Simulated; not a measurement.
# Cd on Al(100), quarter in the top layer, both faces: core shifts and d bands, part 2 of 4

Aim: core-level shifts, shell centres and work function of Cd on Al(100), quarter in the top layer, both faces. Spin–orbit coupling is left out of the bands throughout.

DFT, PBE, plane-wave PAW, default files, scalar-relativistic.

So far, work function, upper face (eV): step 2 (the clean face) 4.29.

**3. Relaxing the atoms**

System of this step: Al9Cd. The cell holds 20 atoms: 2 Cd and 18 Al. Its edges and angles: a = 5.713 Å, b = 5.713 Å, c = 22.080 Å, α = 90.0°, β = 90.0°, γ = 90.0°. It derives from Al. How the cell was made: overlayer; added: Cd; how: quarter in the top layer, both faces. Regions: L1, 4 atoms (3 Al and 1 Cd); L2, 4 atoms (4 Al); L3, 4 atoms (4 Al); rest, 8 atoms (7 Al and 1 Cd). Vacuum lies along c.

The cut or typed positions aren't at rest, and spectra shift with geometry, so the relaxation comes first. 4 atoms are held to stand for the bulk.

File input.yaml:

```yaml
crystal:
  lattice:
    - [5.713422792, 0.0, 0.0]
    - [0.0, 5.713422792, 0.0]
    - [0.0, 0.0, 22.08]
  atoms:
    - { symbol: Cd, position: [0.0, 0.0, 0.682971014] }
    - { symbol: Al, position: [0.5, 0.0, 0.682971014] }
    - { symbol: Al, position: [0.0, 0.5, 0.682971014] }
    - { symbol: Al, position: [0.5, 0.5, 0.682971014] }
    - { symbol: Al, position: [0.25, 0.25, 0.591485507] }
    - { symbol: Al, position: [0.75, 0.25, 0.591485507] }
    - { symbol: Al, position: [0.25, 0.75, 0.591485507] }
    - { symbol: Al, position: [0.75, 0.75, 0.591485507] }
    - { symbol: Al, position: [0.0, 0.0, 0.5] }
    - { symbol: Al, position: [0.5, 0.0, 0.5] }
    - { symbol: Al, position: [0.0, 0.5, 0.5] }
    - { symbol: Al, position: [0.5, 0.5, 0.5] }
    - { symbol: Al, position: [0.25, 0.25, 0.408514493] }
    - { symbol: Al, position: [0.75, 0.25, 0.408514493] }
    - { symbol: Al, position: [0.25, 0.75, 0.408514493] }
    - { symbol: Al, position: [0.75, 0.75, 0.408514493] }
    - { symbol: Cd, position: [0.0, 0.0, 0.317028986] }
    - { symbol: Al, position: [0.5, 0.0, 0.317028986] }
    - { symbol: Al, position: [0.0, 0.5, 0.317028986] }
    - { symbol: Al, position: [0.5, 0.5, 0.317028986] }
kpoints:
  mp_grid: { grid: [6, 6, 1] }
scf:
  occupations: { method: fermi_dirac, width: 0.05 }
  n_extra_bands: 16
hamiltonian:
  xc: pbe
  pseudopotentials: { kind: paw }
output:
  forces: true
  write_potential: true
  volumetric_format: []
relax:
  f_tol: 0.03
  max_steps: 45
  constraints: [{ sites: [8, 9, 10, 11] }]
```

Launch:

```bash
> dft run input.yaml --threads 4 --pin off --max-ram 12288MiB --backend cpu --events-out ev --progress --plain --runs-dir out
```

Numbers of over 12 decimals in the logs are rounded to 6 here.

Log:

```text
[...]
Crystal: 20 atoms, lattice volume = 720.762 Å³
Basis set: ecut = 420 eV, 14181 PW (Γ), exchange–correlation on 80×80×300 points (8 copies of the dense FFT grid, shifted against one another)
Bands: 63, of which v1, the nominal top of the filled ones, is band 47 counted from 1 (46 counted from 0)
Symmetry: 16 space group operations
[...]
k-points: 10 of 36
[...]
SCF iter   1: F=—  HF=-26179.795153 eV  |F-HF|=—  |Δ(HF+E_count)|=         —  Δρ=1.49e-3  dr2=1.66e-1  ethr=1.77e-3  ⟨swp⟩=8.6  Hψ=3183  notcnv=0  defer=9
[...]
SCF iter   6: F=-26179.794576 eV  HF=-26179.794576 eV  |F-HF|=1.32e-8  |Δ(HF+E_count)|=   1.92e-7  Δρ=9.50e-6  dr2=8.38e-7  ethr=9.63e-9  ⟨swp⟩=10.8  Hψ=5382  notcnv=0
SCF 1 converged in 6 iterations: F = -26179.794576 eV  dr2 = 8.38e-7
[...]
relax step   1: F+E_penalty+E_count = -26179.79457604 eV  Δ(F+E_penalty+E_count) = +0.000e0 eV  max|allowed force component| = 8.868e-1 eV/Å  Δτ_max = 0.0000 Å  (6 SCF iters, dr2 threshold 2.25e-5 eV, accepted)
[...]
SCF iter   5: F=-26180.071526 eV  HF=-26180.071526 eV  |F-HF|=5.03e-7  |Δ(HF+E_count)|=   2.66e-6  Δρ=2.44e-5  dr2=7.41e-6  ethr=5.23e-8  ⟨swp⟩=11.8  Hψ=5762  notcnv=0
SCF 2 converged in 5 iterations: F = -26180.071526 eV  dr2 = 7.41e-6
relax step   2: F+E_penalty+E_count = -26180.07152595 eV  Δ(F+E_penalty+E_count) = -2.769e-1 eV  max|allowed force component| = 3.225e-1 eV/Å  Δτ_max = 0.1949 Å  (5 SCF iters, dr2 threshold 4.92e-5 eV, accepted)
SCF iter   1: F=—  HF=-26180.158327 eV  |F-HF|=—  |Δ(HF+E_count)|=         —  Δρ=1.72e-3  dr2=2.76e-2  ethr=6.59e-4  ⟨swp⟩=5.0  Hψ=1896  notcnv=0  defer=16
[...]
SCF iter   6: F=-26180.152418 eV  HF=-26180.152418 eV  |F-HF|=8.26e-9  |Δ(HF+E_count)|=   1.06e-6  Δρ=9.37e-6  dr2=9.91e-7  ethr=6.92e-9  ⟨swp⟩=12.2  Hψ=5861  notcnv=0
SCF 3 converged in 6 iterations: F = -26180.152418 eV  dr2 = 9.91e-7
relax step   3: F+E_penalty+E_count = -26180.15241767 eV  Δ(F+E_penalty+E_count) = -8.089e-2 eV  max|allowed force component| = 1.349e-1 eV/Å  Δτ_max = 0.1667 Å  (6 SCF iters, dr2 threshold 6.50e-6 eV, accepted)
[...]
relax step   4: F+E_penalty+E_count = -26180.17652285 eV  Δ(F+E_penalty+E_count) = -2.411e-2 eV  max|allowed force component| = 1.235e-2 eV/Å  Δτ_max = 0.1530 Å  (6 SCF iters, dr2 threshold 2.41e-6 eV, accepted)
[...]
SCF iter   3: F=-26180.176523 eV  HF=-26180.176523 eV  |F-HF|=4.02e-8  |Δ(HF+E_count)|=   7.79e-9  Δρ=2.48e-6  dr2=6.20e-8  ethr=1.06e-10  ⟨swp⟩=10.6  Hψ=4431  notcnv=0
SCF 5 converged in 3 iterations: F = -26180.176523 eV  dr2 = 6.20e-8
relax step   5: F+E_penalty+E_count = -26180.17652321 eV  Δ(F+E_penalty+E_count) = -3.619e-7 eV  max|allowed force component| = 1.235e-2 eV/Å  Δτ_max = 0.0000 Å  (3 SCF iters, accepted)
NSCF: frozen V_eff on 10 k-points
[...]
SCF converged after 3 iterations
Free energy (F): -26180.176523 eV
[...]
Internal energy: -26180.087828 eV  (E = F + TS)
E sigma→0 (E₀):  -26180.132176 eV
Entropy (-TS):   -0.088695 eV (-4.435 meV/atom)
Fermi energy:    1.949881 eV
[...]
--- Forces (eV/Å), atoms counted from 1 ---
  atom   1  Cd     0.00000000     0.00000000    -0.00062026
  atom   2  Al     0.00000000     0.00000000     0.01234563
  atom   3  Al     0.00000000     0.00000000     0.01234563
  atom   4  Al     0.00000000     0.00000000     0.00356073
  atom   5  Al    -0.00825465    -0.00825465    -0.00525497
  atom   6  Al     0.00825465    -0.00825465    -0.00525497
  atom   7  Al    -0.00825465     0.00825465    -0.00525497
  atom   8  Al     0.00825465     0.00825465    -0.00525497
  atom   9  Al    -0.00000000     0.00000000     0.00000000
  atom  10  Al    -0.00000000     0.00000000     0.00000000
  atom  11  Al     0.00000000     0.00000000     0.00000000
  atom  12  Al     0.00000000     0.00000000     0.00000000
  atom  13  Al    -0.00825465    -0.00825465     0.00525497
  atom  14  Al     0.00825465    -0.00825465     0.00525497
  atom  15  Al    -0.00825465     0.00825465     0.00525497
  atom  16  Al     0.00825465     0.00825465     0.00525497
  atom  17  Cd     0.00000000     0.00000000     0.00062026
  atom  18  Al     0.00000000     0.00000000    -0.01234563
  atom  19  Al     0.00000000     0.00000000    -0.01234563
  atom  20  Al     0.00000000     0.00000000    -0.00356073
  max |Σ_I F_I| component: 5.20e-18 eV/Å
--- Band table (eV; the first three rows and the last of 10) ---
  k-point 0: bands = [... 43 lower, 0.7221, 0.8170, 0.9082, 1.9314, 2.0668, 2.0668, 2.1053, 2.2501, ... 12 higher]
  k-point 1: bands = [... 43 lower, 1.1339, 1.2880, 1.3588, 1.6479, 1.8629, 1.9224, 2.3629, 2.8282, ... 12 higher]
  k-point 2: bands = [... 43 lower, 0.5746, 0.7191, 1.7546, 1.7781, 1.9367, 2.1378, 2.6607, 3.1716, ... 12 higher]
  k-point 9: bands = [... 43 lower, 1.9507, 1.9591, 2.2182, 2.3516, 2.7264, 2.8624, 2.8624, 2.9728, ... 12 higher]
--- Relaxed structure (5 steps of the walk, 5 accepted, 0 SCFs on fresh bases) ---
  F+E_penalty+E_count = -26180.17652321 eV   max|allowed force component| = 1.235e-2 eV/Å
  atoms:
    - { symbol: Cd, position: [0, 0, 0.706274] }
    - { symbol: Al, position: [0.500000, 0, 0.683064] }
    - { symbol: Al, position: [0, 0.500000, 0.683064] }
    - { symbol: Al, position: [0.500000, 0.500000, 0.684003] }
    - { symbol: Al, position: [0.248649, 0.248649, 0.590940] }
    - { symbol: Al, position: [0.751351, 0.248649, 0.590940] }
    - { symbol: Al, position: [0.248649, 0.751351, 0.590940] }
    - { symbol: Al, position: [0.751351, 0.751351, 0.590940] }
    - { symbol: Al, position: [0.0, 0.0, 0.500000] }
    - { symbol: Al, position: [0.500000, 0.0, 0.500000] }
    - { symbol: Al, position: [0.0, 0.500000, 0.500000] }
    - { symbol: Al, position: [0.500000, 0.500000, 0.500000] }
    - { symbol: Al, position: [0.248649, 0.248649, 0.409060] }
    - { symbol: Al, position: [0.751351, 0.248649, 0.409060] }
    - { symbol: Al, position: [0.248649, 0.751351, 0.409060] }
    - { symbol: Al, position: [0.751351, 0.751351, 0.409060] }
    - { symbol: Cd, position: [0, 0, 0.293726] }
    - { symbol: Al, position: [0.500000, 0, 0.316936] }
    - { symbol: Al, position: [0, 0.500000, 0.316936] }
    - { symbol: Al, position: [0.500000, 0.500000, 0.315997] }
```

Run time: 32 s. Hardware: 4 threads of Arm Neoverse V2, shared host; peak memory 1.6 GiB; 2.1 min of CPU time.

Step by step:

```csv
step,energy less that of the first step (eV),largest force component (eV/Å)
1,0.0000,0.8868
2,-0.2769,0.3225
3,-0.3578,0.1349
4,-0.3819,0.0124
5,-0.3819,0.0123
```

Forces are held to the 16 operations that the run works with; a distortion that breaks them can't arise in this run.

The atoms that moved most (Å):

```csv
atom,dx,dy,dz,length
Cd17,0.000,0.000,-0.515,0.515
Cd1,0.000,0.000,0.515,0.515
Al20,0.000,0.000,-0.023,0.023
Al4,0.000,0.000,0.023,0.023
Al5,-0.008,-0.008,-0.012,0.016
Al6,0.008,-0.008,-0.012,0.016
Al7,-0.008,0.008,-0.012,0.016
Al8,0.008,0.008,-0.012,0.016
```

This step gave:

| Property | Result |
| --- | --- |
| free energy | -26180.1765 eV |
| energy at zero smearing | -26180.1322 eV |
| smearing term TS | 0.08870 eV |
| Fermi energy | 1.950 eV |
| work function, upper face | 4.206 eV |
| work function, lower face | 4.206 eV |

The relaxation ends 19 meV an atom lower, with a largest force component of 0.012 eV/Å on the free atoms. For the work function, upper face, step 2 gave 4.29 eV; this run, with 20 atoms, gives 4.21 eV.

**4. Layer-resolved bands, DOS and potential**

The main run: bands along the zone's path, each state's share in the top and middle regions, the DOS and the planar potential. The cell holds 4 small cells, so the bands are unfolded.

File input.yaml:

```yaml
crystal:
  lattice:
    - [5.713422792, 0.0, 0.0]
    - [0.0, 5.713422792, 0.0]
    - [0.0, 0.0, 22.08]
  atoms:
    - { symbol: Cd, position: [0.0, 0.0, 0.7062741071] }
    - { symbol: Al, position: [0.5, 0.0, 0.6830644156] }
    - { symbol: Al, position: [0.0, 0.5, 0.6830644156] }
    - { symbol: Al, position: [0.5, 0.5, 0.6840025317] }
    - { symbol: Al, position: [0.2486486785, 0.2486486785, 0.5909399962] }
    - { symbol: Al, position: [0.7513513215, 0.2486486785, 0.5909399962] }
    - { symbol: Al, position: [0.2486486785, 0.7513513215, 0.5909399962] }
    - { symbol: Al, position: [0.7513513215, 0.7513513215, 0.5909399962] }
    - { symbol: Al, position: [0.0, 0.0, 0.5] }
    - { symbol: Al, position: [0.5, 0.0, 0.5] }
    - { symbol: Al, position: [0.0, 0.5, 0.5] }
    - { symbol: Al, position: [0.5, 0.5, 0.5] }
    - { symbol: Al, position: [0.2486486785, 0.2486486785, 0.4090600038] }
    - { symbol: Al, position: [0.7513513215, 0.2486486785, 0.4090600038] }
    - { symbol: Al, position: [0.2486486785, 0.7513513215, 0.4090600038] }
    - { symbol: Al, position: [0.7513513215, 0.7513513215, 0.4090600038] }
    - { symbol: Cd, position: [0.0, 0.0, 0.2937258929] }
    - { symbol: Al, position: [0.5, 0.0, 0.3169355844] }
    - { symbol: Al, position: [0.0, 0.5, 0.3169355844] }
    - { symbol: Al, position: [0.5, 0.5, 0.3159974683] }
kpoints:
  mp_grid: { grid: [8, 8, 1] }
scf:
  occupations: { method: fermi_dirac, width: 0.05 }
  n_extra_bands: 22
hamiltonian:
  xc: pbe
  pseudopotentials: { kind: paw }
output:
  forces: true
  write_potential: true
  volumetric_format: []
  efg: { contact_densities: true }
  dos:
    projected:
      site_lists:
        layer_1: [3, 2, 1, 0]
        layer_2: [4, 5, 6, 7]
        layer_3: [8, 9, 10, 11]
        other_layers: [12, 13, 14, 15, 16, 17, 18, 19]
    de: 0.05
    e_range: [-30, 12]
    method: { smearing: { sigma: 0.15, scheme: gaussian } }
  eigenstates:
    kpoints:
      - [0.0, 0.0, 0.0]
      - [-0.07142857, -0.07142857, 0.0]
      - [-0.14285714, -0.14285714, 0.0]
      - [-0.21428571, -0.21428571, 0.0]
      - [-0.28571429, -0.28571429, 0.0]
      - [-0.35714286, -0.35714286, 0.0]
      # [... 24 more points ...]
      - [0.0, -0.2, 0.0]
      - [0.0, -0.1, 0.0]
    e_range: [-8.0, 4.0]
    unfold:
      supercell_matrix: [[2, 0, 0], [0, 2, 0], [0, 0, 1]]
      layers:
        axis: 3
        edges: [0.130804, 0.431794, 0.431894, 0.568104, 0.568204, 0.887432]
```

Log:

```text
[...]
Cd: output.efg is read without spin–orbit coupling, which moves field gradients at and beside such atoms by some per cent and up to a factor of two; PAW files take it under magnetization.noncollinear and magnetization.spin_orbit
[...]
Crystal: 20 atoms, lattice volume = 720.762 Å³
Basis set: ecut = 420 eV, 14181 PW (Γ), exchange–correlation on 80×80×300 points (8 copies of the dense FFT grid, shifted against one another)
Bands: 69, of which v1, the nominal top of the filled ones, is band 47 counted from 1 (46 counted from 0)
Symmetry: 16 space group operations
[...]
k-points: 15 of 64
[...]
SCF iter   1: F=—  HF=-26180.357302 eV  |F-HF|=—  |Δ(HF+E_count)|=         —  Δρ=1.02e-3  dr2=1.78e-2  ethr=1.77e-3  ⟨swp⟩=9.2  Hψ=5466  notcnv=0  defer=43
[...]
SCF iter   7: F=-26180.369536 eV  HF=-26180.369536 eV  |F-HF|=1.32e-8  |Δ(HF+E_count)|=   2.41e-7  Δρ=1.86e-6  dr2=3.20e-8  ethr=1.06e-10  ⟨swp⟩=26.5  Hψ=9519  notcnv=0
SCF 1 converged in 7 iterations: F = -26180.369536 eV  dr2 = 3.20e-8
[...]
SCF converged after 7 iterations
Free energy (F): -26180.369536 eV
[...]
Internal energy: -26180.317997 eV  (E = F + TS)
E sigma→0 (E₀):  -26180.343766 eV
Entropy (-TS):   -0.051539 eV (-2.577 meV/atom)
Fermi energy:    1.959015 eV
[...]
--- Forces (eV/Å), atoms counted from 1 ---
  atom   1  Cd     0.00000000     0.00000000     0.01155741
  atom   2  Al     0.00000000     0.00000000     0.07122513
  atom   3  Al     0.00000000     0.00000000     0.07122513
  atom   4  Al     0.00000000     0.00000000     0.06894486
  atom   5  Al     0.02283950     0.02283950     0.03342599
  atom   6  Al    -0.02283950     0.02283950     0.03342599
  atom   7  Al     0.02283950    -0.02283950     0.03342599
  atom   8  Al    -0.02283950    -0.02283950     0.03342599
  atom   9  Al     0.00000000     0.00000000     0.00000000
  atom  10  Al    -0.00000000     0.00000000     0.00000000
  atom  11  Al     0.00000000     0.00000000     0.00000000
  atom  12  Al     0.00000000     0.00000000     0.00000000
  atom  13  Al     0.02283950     0.02283950    -0.03342599
  atom  14  Al    -0.02283950     0.02283950    -0.03342599
  atom  15  Al     0.02283950    -0.02283950    -0.03342599
  atom  16  Al    -0.02283950    -0.02283950    -0.03342599
  atom  17  Cd     0.00000000     0.00000000    -0.01155741
  atom  18  Al     0.00000000     0.00000000    -0.07122513
  atom  19  Al     0.00000000     0.00000000    -0.07122513
  atom  20  Al     0.00000000     0.00000000    -0.06894486
  max |Σ_I F_I| component: 2.78e-17 eV/Å
[...]
atom   1  Cd V_zz =    +7.170876   η = 0.0000   by run symmetry: allowed
            electrostatic potential = -7697.751213 V   contact ρ = 1035969.897160 e/Å³
  atom   2  Al V_zz =    +0.614918   η = 0.6583   by run symmetry: allowed
            electrostatic potential = -1222.416746 V   contact ρ = 10089.852371 e/Å³
  atom   3  Al V_zz =    +0.614918   η = 0.6583   by run symmetry: allowed
            electrostatic potential = -1222.416746 V   contact ρ = 10089.852371 e/Å³
  atom   4  Al V_zz =    +1.116311   η = 0.0000   by run symmetry: allowed
            electrostatic potential = -1222.412746 V   contact ρ = 10090.234930 e/Å³
  atom   5  Al V_zz =    +0.437194   η = 0.3171   by run symmetry: allowed
            electrostatic potential = -1222.456540 V   contact ρ = 10087.149394 e/Å³
  atom   6  Al V_zz =    +0.437194   η = 0.3171   by run symmetry: allowed
            electrostatic potential = -1222.456540 V   contact ρ = 10087.149394 e/Å³
  atom   7  Al V_zz =    +0.437194   η = 0.3171   by run symmetry: allowed
            electrostatic potential = -1222.456540 V   contact ρ = 10087.149394 e/Å³
  atom   8  Al V_zz =    +0.437194   η = 0.3171   by run symmetry: allowed
            electrostatic potential = -1222.456540 V   contact ρ = 10087.149394 e/Å³
  atom   9  Al V_zz =    -0.035194   η = 0.0000   by run symmetry: allowed
            electrostatic potential = -1222.475568 V   contact ρ = 10086.927289 e/Å³
  atom  10  Al V_zz =    -0.138498   η = 0.5513   by run symmetry: allowed
            electrostatic potential = -1222.540469 V   contact ρ = 10087.188801 e/Å³
  atom  11  Al V_zz =    -0.138498   η = 0.5513   by run symmetry: allowed
            electrostatic potential = -1222.540469 V   contact ρ = 10087.188801 e/Å³
  atom  12  Al V_zz =    -0.085053   η = 0.0000   by run symmetry: allowed
            electrostatic potential = -1222.532655 V   contact ρ = 10086.759279 e/Å³
  atom  13  Al V_zz =    +0.437194   η = 0.3171   by run symmetry: allowed
            electrostatic potential = -1222.456540 V   contact ρ = 10087.149394 e/Å³
  atom  14  Al V_zz =    +0.437194   η = 0.3171   by run symmetry: allowed
            electrostatic potential = -1222.456540 V   contact ρ = 10087.149394 e/Å³
  atom  15  Al V_zz =    +0.437194   η = 0.3171   by run symmetry: allowed
            electrostatic potential = -1222.456540 V   contact ρ = 10087.149394 e/Å³
  atom  16  Al V_zz =    +0.437194   η = 0.3171   by run symmetry: allowed
            electrostatic potential = -1222.456540 V   contact ρ = 10087.149394 e/Å³
  atom  17  Cd V_zz =    +7.170876   η = 0.0000   by run symmetry: allowed
            electrostatic potential = -7697.751213 V   contact ρ = 1035969.897160 e/Å³
  atom  18  Al V_zz =    +0.614918   η = 0.6583   by run symmetry: allowed
            electrostatic potential = -1222.416746 V   contact ρ = 10089.852371 e/Å³
  atom  19  Al V_zz =    +0.614918   η = 0.6583   by run symmetry: allowed
            electrostatic potential = -1222.416746 V   contact ρ = 10089.852371 e/Å³
  atom  20  Al V_zz =    +1.116311   η = 0.0000   by run symmetry: allowed
            electrostatic potential = -1222.412746 V   contact ρ = 10090.234930 e/Å³
--- Band table (eV; the first three rows and the last of 15) ---
  k-point 0: bands = [... 43 lower, 0.7078, 0.7808, 0.8775, 1.9099, 2.0458, 2.0458, 2.1002, 2.2319, ... 18 higher]
  k-point 1: bands = [... 43 lower, 1.2384, 1.3917, 1.4096, 1.5224, 1.5760, 1.6278, 2.3006, 2.5685, ... 18 higher]
  k-point 2: bands = [... 43 lower, 0.7654, 0.7988, 0.9024, 2.1707, 2.3884, 2.4372, 2.5777, 2.6296, ... 18 higher]
  k-point 14: bands = [... 43 lower, 1.9403, 1.9577, 2.2006, 2.3382, 2.7018, 2.8465, 2.8465, 2.9381, ... 18 higher]
```

Wall time 40 s (4 threads); peak memory 2 GiB.

In the SCF lines HF is the Harris–Foulkes energy and dr2 the Hartree energy of the density residual, in eV; the loop may stop once dr2 is under the threshold and the program's other checks hold. Hψ counts applications of the Hamiltonian.

This step gave:

```
free energy                                    : -26180.3695 eV
energy at zero smearing                        : -26180.3438 eV
smearing term TS                               : 0.05154 eV
Fermi energy                                   : 1.959 eV
share of occupied states in no projected shell : 0.0133 of the occupied states in the window
DOS at the Fermi level                         : 6.388 states/eV/cell
work function, upper face                      : 4.215 eV
work function, lower face                      : 4.215 eV
```

A(k,E), total over k along the path and E. Zero: Fermi level.

Ten even steps from '0' (0.01 eV⁻¹) to '9' (5.05 eV⁻¹), each cell a mean:
```
35431033234231114322010200013661553
21131422623222122310120022331214612
13577104131100000002502011222088231
85731242244000000343000122111341148
44131621411221012321020500133205564
14327144020012221010112033322001641
85742352300000000022121032210005648
45212614100000000000222200000151164
24374131210000000004321200001410562
95421231012000000121112101244104129
23215102000221112200242044421042142
54340100200001110000420111000310515
12210200020000000002011500014315151
02102020002200001220024023441151400
00120001000022222000011133100313200
00210201100000000000113400025233000
00012020210000000001201145541340000
00020000012000000021002321115300000
00002202000221012200020333551000000
00001020200012220000202033100000000
00000301020000000002001200000000000
00000022002200000220021000000000000
```
Columns: k along the path (Å⁻¹) from 0 to 3.75; rows upwards: E (eV) from -7.7 to 3.60.

A(k,E), top over k along the path and E. Zero: Fermi level.

Values in eV⁻¹, 12 rows by 16 columns, each cell a mean:
```
0.62 0.55 0.43 0.61 0.65 0.51 0.40 0.55 0.49 0.32 0.26 0.25 0.40 0.72 0.83 0.66
0.71 1.01 0.52 0.54 0.55 0.15 0.11 0.14 0.37 0.41 0.26 0.46 0.37 0.58 0.89 0.67
0.96 0.53 0.71 0.51 0.37 0.38 0.35 0.38 0.44 0.21 0.43 0.38 0.51 0.46 0.64 0.91
1.11 0.84 0.65 0.53 0.11 0.06 0.11 0.08 0.24 0.36 0.34 0.55 0.36 0.14 0.63 1.09
0.62 0.62 0.62 0.36 0.19 0.04 0.03 0.04 0.21 0.54 0.47 0.08 0.13 0.49 0.41 0.71
0.80 0.49 0.33 0.25 0.22 0.33 0.22 0.30 0.28 0.38 0.34 0.56 0.60 0.37 0.50 0.79
0.42 0.40 0.19 0.15 0.25 0.08 0.19 0.11 0.18 0.38 0.38 0.18 0.20 0.49 0.56 0.45
0.16 0.25 0.22 0.13 0.18 0.38 0.32 0.37 0.28 0.14 0.41 0.66 0.58 0.50 0.46 0.14
0.06 0.26 0.22 0.24 0.07 0.06 0.12 0.07 0.05 0.27 0.45 0.28 0.64 0.54 0.27 0.04
0.03 0.15 0.31 0.17 0.29 0.11 0.05 0.07 0.27 0.14 0.35 0.62 0.38 0.30 0.04 0.03
0.02 0.06 0.22 0.30 0.09 0.24 0.30 0.28 0.11 0.26 0.33 0.39 0.22 0.03 0.02 0.02
0.01 0.02 0.16 0.26 0.30 0.15 0.02 0.09 0.28 0.25 0.18 0.02 0.03 0.02 0.02 0.01
```
Columns: k along the path (Å⁻¹) from 0 to 3.75; rows upwards: E (eV) from -7.7 to 3.60.

(Continued in part 3 of 4.)

[Logs are printed without paths, hosts, clocks, repeated set-up lines and the standing remarks that a program may print on its own settings, such as how far it seeks lower states.]

[Hosts, paths, dates, database ids (printed as entryN), source tags and the programs' standing remarks are cut or masked in the printed files.]

[Maps of the electrostatic potential energy from the program leave out the sawtooth potential of an applied field or a dipole correction, so their vacuum need not be flat; work functions include it.]
